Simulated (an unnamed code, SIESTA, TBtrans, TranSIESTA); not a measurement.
# Green-function transport: 2 layers of NaCl(001) between Na(100) leads (relaxed at zero bias, lead layers held), part 3 of 4

A study of how the conductance of 2 layers of NaCl(001) between Na(100) leads (relaxed at zero bias, lead layers held) changes with the level of theory. The current runs along the third cell vector; the first and last atoms are layers of the leads.

SIESTA 5.4.2, the unnamed code, TranSIESTA 5.4.2 and TBtrans 5.4.2; PBE, numerical atomic orbitals (DZP), PseudoDojo norm-conserving files converted to PSML; other levels are named step by step (the session's first sound run).

So far, transmission at the Fermi level: step 3 (the same cell by plane waves) 0.0298.

## (7) Transmission at zero bias, case basis SZP

This step: PBE, numerical atomic orbitals (SZP), PseudoDojo norm-conserving files converted to PSML; open system by non-equilibrium Green functions (TBtrans 5.4.2).

With the Hamiltonian fixed, the transmission follows on an energy grid along the real axis; no further self-consistency is needed.

Input file TBT.fdf:

```
TS.Voltage 0 eV
%block TBT.k
  12 0 0 0.0
  0 12 0 0.0
  0 0 1 0.0
%endblock TBT.k
%block TBT.Contour.line
  from -1.02 eV to 1.02 eV
  delta 0.04 eV
  method mid-rule
%endblock TBT.Contour.line
TBT.T.Bulk true
TBT.DOS.Gf true
TBT.T.Eig 0
TBT.Elecs.Eta 0.0001 eV
%include DEV.fdf
```

Run with:

```console
OMP_NUM_THREADS=1 mpirun -n 4 tbtrans TBT.fdf > szp.tbt0.out
```

Output:

```text
[set-up: chosen lines alone; mixer, timer, moment and ruler lines and repeats of a warning are left out throughout]
                           *  WELCOME TO TBtrans  *
reinit: Reading from file TBT.fdf
reinit: System Label: DEV
tbt: Number of transport k-points = 74
tbt: Electronic temperature (reference)             =  300.0000 K
tbt: No applied bias
tbt:           >> Electrodes <<
tbt: >> Left
tbt:   Chemical shift                               =    0.000000 eV
tbt:   Electronic temperature                       =  300.000000 K
tbt:   Electrode self-energy imaginary Eta          =  0.1000E-03 eV
tbt: >> Right
tbt:   Chemical shift                               =    0.000000 eV
tbt:   Electronic temperature                       =  300.000000 K
tbt:   Electrode self-energy imaginary Eta          =  0.1000E-03 eV
ts:              >> TBtrans contour <<
 Left principal cell is perfect!
 Right principal cell is perfect!
Region (8): [A]-device
  [ 5 -- 12 ]
  [ 1 -- 4 ]
  [ 5 -- 8 ]
  [ 13 -- 16 ]
  [ 9 -- 12 ]
Region (2): [TRI] device region
tbt: Estimated file size of DEV.TBT.nc: 1.920 MB
[...]
Currents (ensure entire Fermi function window):
Left -> Right, V [V] / I [A]:  0.00000     V /  0.00000     A
Left -> Right, V [V] / P [W]:  0.00000     V /  0.00000     W
```

Numbers from this step:

```yaml
transmission_at_the_fermi_level: 0.01959
open_channels_of_the_lead: 1.229
conductance: 0.01963 G₀
conductance_per_area: 8.62e12 S/m²
thermopower: -9.246 μV/K
```

One spin. Transmission against energy, zero at the Fermi level:

```tsv
energy (eV)	transmission
-1.000	0.00628
-0.960	0.00656
-0.880	0.00714
-0.840	0.00680
-0.800	0.00778
-0.720	0.00848
-0.680	0.00885
-0.640	0.00925
-0.560	0.0101
-0.520	0.0106
-0.440	0.0115
-0.400	0.0121
-0.360	0.0127
-0.280	0.0139
-0.240	0.0146
-0.200	0.0153
-0.120	0.0169
-0.080	0.0177
-0.040	0.0186
0.000	0.0196
0.040	0.0206
0.080	0.0217
0.120	0.0228
0.200	0.0253
0.240	0.0267
0.280	0.0281
0.360	0.0313
0.400	0.0330
0.440	0.0348
0.520	0.0387
0.560	0.0409
0.640	0.0456
0.680	0.0480
0.720	0.0506
0.800	0.0560
0.840	0.0589
0.880	0.0619
0.960	0.0682
1.000	0.0715
```

At the mean Fermi level; k in fractions of b1, b2. Transmission by k, the first 40 of 74 rows:

```tsv
k1	k2	weight	t
-0.4167	0	0.01389	0.002834
-0.3333	0	0.01389	4.27e-4
-0.25	0	0.01389	0.01535
-0.1667	0	0.01389	0.07552
-0.08333	0	0.01389	0.1862
0	0	0.006944	0.2501
0.5	0	0.006944	0.003766
-0.4167	0.08333	0.01389	0.001881
-0.3333	0.08333	0.01389	5.12e-4
-0.25	0.08333	0.01389	0.013
-0.1667	0.08333	0.01389	0.05877
-0.08333	0.08333	0.01389	0.1396
0	0.08333	0.01389	0.1862
0.08333	0.08333	0.01389	0.1396
0.1667	0.08333	0.01389	0.05877
0.25	0.08333	0.01389	0.013
0.3333	0.08333	0.01389	5.12e-4
0.4167	0.08333	0.01389	0.001881
0.5	0.08333	0.01389	0.002032
-0.4167	0.1667	0.01389	2.81e-4
-0.3333	0.1667	0.01389	0.001087
-0.25	0.1667	0.01389	0.008455
-0.1667	0.1667	0.01389	0.02849
-0.08333	0.1667	0.01389	0.05877
0	0.1667	0.01389	0.07552
0.08333	0.1667	0.01389	0.05877
0.1667	0.1667	0.01389	0.02849
0.25	0.1667	0.01389	0.008455
0.3333	0.1667	0.01389	0.001087
0.4167	0.1667	0.01389	2.81e-4
0.5	0.1667	0.01389	1.21e-4
-0.4167	0.25	0.01389	9.26e-4
-0.3333	0.25	0.01389	0.002333
-0.25	0.25	0.01389	0.004704
-0.1667	0.25	0.01389	0.008455
-0.08333	0.25	0.01389	0.013
0	0.25	0.01389	0.01535
0.08333	0.25	0.01389	0.013
0.1667	0.25	0.01389	0.008455
0.25	0.25	0.01389	0.004704
```

Mulliken DOS an atom, one spin over height of the atomic layer and energy from the Fermi level.

Ten even steps from '_' (0.017 states/eV) to '@' (0.302 states/eV), each cell a mean:
```
**%%....%%**
**@@....@@**
**@@....@@**
**@@....@@**
**@@....@@**
++@@....@@++
++@@....@@++
++@@....@@++
++@@....@@++
++%%____%%++
++%%____%%++
++%%____%%++
++%%____%%++
++##____##++
==##____##==
==##____##==
++##____##++
++**____**++
++**____**++
++**____**++
==++____++==
==++____++==
```
Columns: height of the atomic layer (Å) from 9.47 to 22.0 (not evenly spaced); rows upwards: energy from the Fermi level (eV) from -1 to 1.

One spin. Open channels of the lead against energy, zero at the Fermi level:

```tsv
energy (eV)	open channels of the lead
-1.000	0.840
-0.960	0.840
-0.880	0.895
-0.840	0.889
-0.800	0.951
-0.720	0.951
-0.680	0.951
-0.640	0.951
-0.560	1.01
-0.520	1.01
-0.440	1.01
-0.400	1.01
-0.360	1.03
-0.280	1.12
-0.240	1.12
-0.200	1.12
-0.120	1.23
-0.080	1.23
-0.040	1.23
0.000	1.23
0.040	1.23
0.080	1.23
0.120	1.23
0.200	1.28
0.240	1.28
0.280	1.28
0.360	1.34
0.400	1.34
0.440	1.34
0.520	1.37
0.560	1.48
0.640	1.48
0.680	1.48
0.720	1.48
0.800	1.46
0.840	1.46
0.880	1.44
0.960	1.33
1.000	1.27
```

One spin; device region. The density of states, device by energy, zero at the Fermi level; read off at these points:

```tsv
energy (eV)	density of states, device (states/eV)
-1.000	0.729
-0.920	0.735
-0.880	0.757
-0.800	0.809
-0.720	0.829
-0.640	0.830
-0.600	0.832
-0.520	0.865
-0.440	0.865
-0.360	0.869
-0.320	0.871
-0.240	0.932
-0.160	0.971
-0.120	1.01
-0.040	1.04
0.000	1.05
0.040	1.05
0.120	1.05
0.160	1.05
0.240	1.08
0.320	1.09
0.360	1.12
0.440	1.14
0.520	1.16
0.600	1.25
0.640	1.27
0.720	1.28
0.760	1.30
0.800	1.28
0.880	1.24
0.920	1.18
1.000	1.15
```

The conductance is 0.0196 G0. The thermopower is negative, since T(E) rises through the Fermi level. By hand: With G0 = 2e²/h = 77.48 µS, G = 0.0196 × 77.48 µS = 1.52 µS, a resistance of 657 kΩ a cell. Mott's formula S = −(π²k²T/3e) d ln T/dE has the factor 7.33 µV/K × eV at 300 K; T(−0.05 eV) = 0.01841 and T(+0.05 eV) = 0.02088 give a slope of 1.26 per eV and S ≈ -9.23 µV/K, against -9.25 from the full integral. Per area that is a resistance of 0.116 Ω µm². The largest transmission lies at normal incidence, 0.25.

## (8) The junction at zero bias

This step: LDA, numerical atomic orbitals (DZP), PseudoDojo norm-conserving files converted to PSML; open system by non-equilibrium Green functions (TranSIESTA 5.4.2).

Changed here: functional LDA. The functional moves the levels of the channel against the Fermi level. The electrode was run again at this level first.

Input file DEV.fdf:

```
SystemLabel DEV
NumberOfAtoms 16
NumberOfSpecies 2
%block ChemicalSpeciesLabel
  1 11 Na
  2 17 Cl
%endblock ChemicalSpeciesLabel
LatticeConstant 1.0 Ang
%block LatticeVectors
  4.200000 0.000000 0.000000
  0.000000 4.200000 0.000000
  0.000000 0.000000 31.450000
%endblock LatticeVectors
AtomicCoordinatesFormat Ang
%block AtomicCoordinatesAndAtomicSpecies
  0.000000 0.000000 1.050000 1
  2.100000 2.100000 3.150000 1
  0.000000 0.000000 5.250000 1
  2.100000 2.100000 7.350000 1
  -0.000001 -0.000001 9.472694 1
  2.099999 2.099999 11.587897 1
  2.100000 2.100000 14.360034 2
  0.000000 0.000001 14.321401 1
  -0.000000 -0.000000 17.090239 2
  2.099998 2.099999 17.128583 1
  0.000000 -0.000002 19.862238 1
  2.099996 2.099997 21.977335 1
  0.000000 0.000000 24.100000 1
  2.100000 2.100000 26.200000 1
  0.000000 0.000000 28.300000 1
  2.100000 2.100000 30.400000 1
%endblock AtomicCoordinatesAndAtomicSpecies
XC.Functional LDA
XC.Authors PW92
PAO.BasisSize DZP
PAO.EnergyShift 0.01 Ry
PAO.SplitNorm 0.15
Mesh.Cutoff 300 Ry
ElectronicTemperature 300 K
Spin non-polarized
MaxSCFIterations 200
SCF.MustConverge true
SCF.DM.Tolerance 0.002
SCF.H.Tolerance 0.03 eV
TS.SCF.DM.Tolerance 0.0001
TS.SCF.H.Tolerance 2.205e-04 Ry
SCF.Mixer.Method Pulay
SCF.Mixer.Weight 0.05
SCF.Mixer.History 10
WriteMullikenPop 1
%block kgrid.MonkhorstPack
  6 0 0 0.0
  0 6 0 0.0
  0 0 2 0.0
%endblock kgrid.MonkhorstPack
%block TS.Elecs
  Left
  Right
%endblock TS.Elecs
%block TS.Elec.Left
  HS ELEC.TSHS
  DM-init bulk
  chemical-potential Left
  semi-inf-direction -A3
  electrode-position 1
  bulk true
  Eta 0.0001 eV
  Out-of-core true
  tbt.Out-of-core false
%endblock TS.Elec.Left
%block TS.Elec.Right
  HS ELEC.TSHS
  DM-init bulk
  chemical-potential Right
  semi-inf-direction +A3
  electrode-position end -1
  bulk true
  Eta 0.0001 eV
  Out-of-core true
  tbt.Out-of-core false
%endblock TS.Elec.Right
%block TS.ChemPots
  Left
  Right
%endblock TS.ChemPots
%block TS.ChemPot.Left
  mu V/2
  contour.eq
    begin
      C-Left
      T-Left
    end
%endblock TS.ChemPot.Left
%block TS.Contour.C-Left
  part circle
  from -80.0 eV + V/2 to -10 kT + V/2
  points 40
  method g-legendre
%endblock TS.Contour.C-Left
%block TS.Contour.T-Left
  part tail
  from prev to inf
  points 10
  method g-fermi
%endblock TS.Contour.T-Left
%block TS.ChemPot.Right
  mu -V/2
  contour.eq
    begin
      C-Right
      T-Right
    end
%endblock TS.ChemPot.Right
%block TS.Contour.C-Right
  part circle
  from -80.0 eV - V/2 to -10 kT - V/2
  points 40
  method g-legendre
%endblock TS.Contour.C-Right
%block TS.Contour.T-Right
  part tail
  from prev to inf
  points 10
  method g-fermi
%endblock TS.Contour.T-Right
TS.Elecs.Neglect.Principal true
TS.Contours.Eq.Pole 2.5 eV
%block TS.Contours.nEq
  neq
%endblock TS.Contours.nEq
%block TS.Contour.nEq.neq
  part line
  from -|V|/2 - 5 kT to |V|/2 + 5 kT
  delta 0.02 eV
  method mid-rule
%endblock TS.Contour.nEq.neq
Diag.ParallelOverK true
SaveElectrostaticPotential true
DM.UseSaveDM true
SolutionMethod transiesta
TS.Voltage 0 eV
TS.SCF.dQ.Converge false
TS.Contours.nEq.Eta 0.005 eV
```

Run with:

```console
OMP_NUM_THREADS=1 mpirun -n 4 siesta DEV.fdf > lda.scf0.out
```

Output:

```text
[set-up: chosen lines alone; mixer, timer, moment and ruler lines and repeats of a warning are left out throughout]
                           *  WELCOME TO SIESTA  *
reinit: Reading from file DEV.fdf
reinit: System Label: DEV
Semicore shell(s) with  8 electrons included in the valence for Na
# WARNING: This information might be incomplete!
siesta: System type = bulk
initatomlists: Number of atoms, orbitals, and projectors:     16   152   148
redata: Spin configuration                          = none
redata: Mesh Cutoff                                 =   300.0000 Ry
redata: Max. number of SCF Iter                     =      200
Total number of electrons:   140.000000
siesta: k-grid: Number of k-points = 46
Electrode: Left has very few k-points in the semi-infinite direction, at least 20 is recommended.
ts: Voltage                                         =    0.0000 Volts
ts: Electronic temperature                          =  300.000000 K
ts: Solution method                                 =    BTD
ts:           >> Electrodes <<
ts: >> Left
ts:   Semi-infinite direction for electrode         = negative wrt. E3
ts:   Chemical shift                                =    0.000000 eV
ts:   Electronic temperature                        =  300.000000 K
ts:   Bulk H, S in electrode region                 =    T
ts: >> Right
ts:   Semi-infinite direction for electrode         = positive wrt. E3
ts:   Chemical shift                                =    0.000000 eV
ts:   Electronic temperature                        =  300.000000 K
ts:   Bulk H, S in electrode region                 =    T
ts:            >> Residual contour <<
ts:    Number of poles                              =   16
ts:          >> Equilibrium contour <<
 Left principal cell is perfect!
 Right principal cell is perfect!
Attempting to read DM, EDM from TSDE file... Failed...
Attempting to read DM from file... Failed...
transiesta: Initialization run using siesta
InitMesh: MESH = 48 x 48 x 360 = 829440
InitMesh: Mesh cutoff (required, used) =   300.000   360.982 Ry
[...]
iscf     Eharris(eV)        E_KS(eV)     FreeEng(eV)     dDmax    Ef(eV) dHmax(eV)
   scf:    1   -18272.590821   -18264.780922   -18264.794415  0.510105 -3.230340 12.828334
   scf:    2   -18261.408787   -18264.689862   -18264.705563  0.058415 -3.437982 10.625183
   scf:    3   -18265.577884   -18265.640720   -18265.653136  0.033303 -3.297620  3.721897
   scf:    4   -18265.764145   -18265.705320   -18265.717375  0.008320 -3.293892  3.015612
   scf:    5   -18265.933274   -18265.884058   -18265.897280  0.064319 -3.333447  2.969607
[... further lines left out ...]
ts-scf:  198   -21070.555667   -21070.482272   -21070.482272  0.007540 -3.391309 13.528807
ts-q:    68.955    35.788     0.374    35.788     0.427  0.154E+01
ts-scf:  199   -21070.563749   -21070.489604   -21070.489604  0.006393 -3.391309 13.444324
ts-q:    68.945    35.788     0.375    35.788     0.426  0.153E+01
ts-scf:  200   -21070.571361   -21070.497028   -21070.497028  0.005868 -3.391309 13.357417
SCF_NOT_CONV: SCF did not converge in maximum number of steps (required).
[...]
Stopping Program from Node:    0
```

Hardware: 4 MPI ranks.

The run stopped without converging, so none of its numbers is a property of the system.

The cycle did not converge within its cap.

## (9) Self-consistent junction, 0 V, case basis SZ

This step: PBE, numerical atomic orbitals (SZ), PseudoDojo norm-conserving files converted to PSML; open system by non-equilibrium Green functions (TranSIESTA 5.4.2).

Changed here: basis SZ. A smaller basis is cheaper as a rule and a larger one more complete; the conductance shows what that is worth. The electrode was run again at this level first.

DEV.fdf, as its differences from that of step 8:

```diff
@@ -32,5 +32,5 @@
 %endblock AtomicCoordinatesAndAtomicSpecies
-XC.Functional LDA
-XC.Authors PW92
-PAO.BasisSize DZP
+XC.Functional GGA
+XC.Authors PBE
+PAO.BasisSize SZ
 PAO.EnergyShift 0.01 Ry
```

Run with:

```console
OMP_NUM_THREADS=1 mpirun -n 4 siesta DEV.fdf > sz.scf0.out
```

Output:

```text
[...]
initatomlists: Number of atoms, orbitals, and projectors:     16    78   148
siesta: k-grid: Number of k-points = 46
ts: Voltage                                         =    0.0000 Volts
Attempting to read DM, EDM from TSDE file... Failed...
Attempting to read DM from file... Failed...
InitMesh: MESH = 48 x 48 x 360 = 829440
[...]
iscf     Eharris(eV)        E_KS(eV)     FreeEng(eV)     dDmax    Ef(eV) dHmax(eV)
[...]
ts-scf:    9   -21178.832201   -21178.829867   -21178.829867  0.000499 -2.467628  0.026767
[...]
ts-scf:   11   -21178.832297   -21178.829621   -21178.829621  0.000585 -2.467628  0.001768
ts-q:    67.966    35.839     0.090    35.839     0.090 -0.159E-01
ts-scf:   12   -21178.830893   -21178.830243   -21178.830243  0.000051 -2.467628  0.001855
[...]
SCF Convergence by DM+H criterion
max |DM_out - DM_in|         :     0.0000512736
max |H_out - H_in|      (eV) :     0.0018547253
     Q(TS) - Q(dev)          :    -0.0158606127
SCF cycle converged after 12 iterations
Total charge                  [Q]  :    139.98414
Excess charge                [dQ]  : -1.58606E-02
siesta:         Total =  -18291.700629
siesta:         Fermi =      -2.467628
Job completed
```

Hardware: 4 MPI ranks.

The open region is not held to a fixed charge; it ends 0.016 electron under neutrality, which is small.

## (10) Transmission at zero bias, case basis SZ

This step: PBE, numerical atomic orbitals (SZ), PseudoDojo norm-conserving files converted to PSML; open system by non-equilibrium Green functions (TBtrans 5.4.2).

TBT.fdf is that of step 7.

Run with:

```console
OMP_NUM_THREADS=1 mpirun -n 4 tbtrans TBT.fdf > sz.tbt0.out
```

Output:

```text
[set-up: chosen lines alone; mixer, timer, moment and ruler lines and repeats of a warning are left out throughout]
                           *  WELCOME TO TBtrans  *
reinit: Reading from file TBT.fdf
reinit: System Label: DEV
tbt: Number of transport k-points = 74
tbt: Electronic temperature (reference)             =  300.0000 K
tbt: No applied bias
tbt:           >> Electrodes <<
tbt: >> Left
tbt:   Chemical shift                               =    0.000000 eV
tbt:   Electronic temperature                       =  300.000000 K
[...]
tbt:   Electronic temperature                       =  300.000000 K
tbt:   Electrode self-energy imaginary Eta          =  0.1000E-03 eV
ts:              >> TBtrans contour <<
 Left principal cell is perfect!
 Right principal cell is perfect!
Region (8): [A]-device
  [ 5 -- 12 ]
  [ 1 -- 4 ]
  [ 5 -- 8 ]
  [ 13 -- 16 ]
  [ 9 -- 12 ]
Region (3): [TRI] device region
tbt: Estimated file size of DEV.TBT.nc: 1.171 MB
[...]
Currents (ensure entire Fermi function window):
Left -> Right, V [V] / I [A]:  0.00000     V /  0.00000     A
Left -> Right, V [V] / P [W]:  0.00000     V /  0.00000     W
```

One spin. Table of transmission by energy, zero at the Fermi level:

```tsv
energy (eV)	transmission
-1.000	0.0159
-0.920	0.0172
-0.800	0.0195
-0.720	0.0212
-0.600	0.0240
-0.520	0.0262
-0.440	0.0284
-0.320	0.0323
-0.240	0.0352
-0.160	0.0384
-0.040	0.0438
0.000	0.0457
0.040	0.0477
0.160	0.0543
0.240	0.0594
0.320	0.0648
0.440	0.0742
0.520	0.0813
0.600	0.0891
0.720	0.102
0.800	0.112
0.920	0.125
1.000	0.136
```

The conductance is 0.0457 G0, 2.3 times that of the case basis SZP. The thermopower is negative, since T(E) rises through the Fermi level. By hand: Mott's formula S = −(π²k²T/3e) d ln T/dE has the factor 7.33 µV/K × eV at 300 K; T(−0.05 eV) = 0.04329 and T(+0.05 eV) = 0.04822 give a slope of 1.08 per eV and S ≈ -7.91 µV/K, against -7.92 from the full integral. Per area that is a resistance of 0.0498 Ω µm².

## (11) The junction at zero bias, case periodic cell

This step: PBE, numerical atomic orbitals (DZP), PseudoDojo norm-conserving files converted to PSML; periodic run of the junction (SIESTA 5.4.2).

Changed here: periodic cell. A periodic run needs no contour and no self-energies in its cycle; at zero bias it agrees with the open one where the leads screen well.

DEV.fdf, as its differences from that of step 9:

```diff
@@ -34,3 +34,3 @@
 XC.Authors PBE
-PAO.BasisSize SZ
+PAO.BasisSize DZP
 PAO.EnergyShift 0.01 Ry
@@ -42,6 +42,4 @@
 SCF.MustConverge true
-SCF.DM.Tolerance 0.002
-SCF.H.Tolerance 0.03 eV
-TS.SCF.DM.Tolerance 0.0001
-TS.SCF.H.Tolerance 2.205e-04 Ry
+SCF.DM.Tolerance 0.0001
+SCF.H.Tolerance 0.001 eV
 SCF.Mixer.Method Pulay
@@ -139,5 +137,3 @@
 DM.UseSaveDM true
-SolutionMethod transiesta
-TS.Voltage 0 eV
-TS.SCF.dQ.Converge false
-TS.Contours.nEq.Eta 0.005 eV
+SolutionMethod diagon
+TS.HS.Save true
```

Run with:

```console
OMP_NUM_THREADS=1 mpirun -n 4 siesta DEV.fdf > periodic.scf0.out
```

Output:

```text
[...]
initatomlists: Number of atoms, orbitals, and projectors:     16   152   148
siesta: k-grid: Number of k-points = 46
Attempting to read DM from file... Failed...
InitMesh: MESH = 48 x 48 x 360 = 829440
[...]
iscf     Eharris(eV)        E_KS(eV)     FreeEng(eV)     dDmax    Ef(eV) dHmax(eV)
[...]
scf:   13   -18304.128456   -18304.128565   -18304.142466  0.001101 -3.113796  0.010131
   scf:   14   -18304.128436   -18304.128544   -18304.142407  0.000553 -3.113022  0.043411
   scf:   15   -18304.128551   -18304.128574   -18304.142472  0.000628 -3.113758  0.003457
   scf:   16   -18304.128576   -18304.128575   -18304.142472  0.000015 -3.113762  0.000837
[...]
SCF Convergence by DM+H criterion
max |DM_out - DM_in|         :     0.0000146926
max |H_out - H_in|      (eV) :     0.0008366368
SCF cycle converged after 16 iterations
siesta:         Total =  -18304.128575
siesta:         Fermi =      -3.113762
Job completed
```

Hardware: 4 MPI ranks.

Counted from each run's Fermi level, the end layer's on-site energies lie 0.023 eV from those of the bulk electrode, a small step on average.

(Continued in part 4 of 4.)

[Logs are printed without paths, hosts, clocks, repeated set-up lines and the standing remarks that a program may print on its own settings, such as how far it seeks lower states.]

[Hosts, paths, dates, database ids (printed as entryN), source tags and the programs' standing remarks are cut or masked in the printed files.]

[The hand estimate by Mott's formula is printed only where it lies within 25 % of the full integral.]
